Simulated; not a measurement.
Consider TiO2 (1T sheet).

The cell holds 3 atoms: 1 Ti and 2 O. Cell: a = 2.958 Å, b = 2.958 Å, c = 28.557 Å, α = 90.0°, β = 90.0°, γ = 120.0°. Vacuum lies along c.

```xyz
3
Lattice="0.0000 2.0914 2.0914 2.0914 -2.0914 0.0000 16.4876 16.4876 -16.4876" Properties=species:S:1:pos:R:3
Ti    5.3055    5.3055   -5.3055
O     7.2544    5.1630   -5.1630
O     5.4480    5.4480   -3.3566
```

The structure was relaxed with PBEsol. The structure was generated from a model, not taken from a measurement. The runs that relaxed it are not among those shown. The program's search for lower electronic states was switched off, so nothing shows that the state found is the lowest. PAW set soft_2, made with PBE.

A constrained-RPA run (non-magnetic PBEsol; Ti t2g + anion p, bands v6 to c3, 6×6×1 mesh, medium accuracy) builds 9 functions on bands 9.2 eV wide, with 12.0 electrons in the window. The bare on-site interaction is 18.2 eV and the bare J 0.69 eV.

**Question.** What U and J survive the screening?

On the Ti t2g shell, U = 8.11 eV (45 % of the bare value), U′ = 6.99 eV, J = 0.56 eV.

The parent state is non-magnetic and the interaction static (zero frequency); U depends on the window and the orbitals, so it belongs to this model alone. A window that holds the anion p bands defines a model with explicit ligands; its U belongs to that model and is not the U of DFT+U.

Run time: 81 s on 8 threads of Arm Neoverse V2, shared host (SCF and constrained RPA, PBEsol, TiO2, 3 atoms, k-mesh 9×9×1, cutoff 420 eV, screening k-mesh 6×6×1).

[Paths, hosts, dates, memory and timing lines, banners, echoed tables and standing remarks are left out of the program output.]

[Logs are printed without paths, hosts, clocks, repeated set-up lines and the standing remarks that a program may print on its own settings, such as how far it seeks lower states.]

[Runs of the session that timed out or met a known fault of the program may be left out.]

[Hosts, paths, dates, database ids (printed as entryN), source tags and the programs' standing remarks are cut or masked in the printed files.]
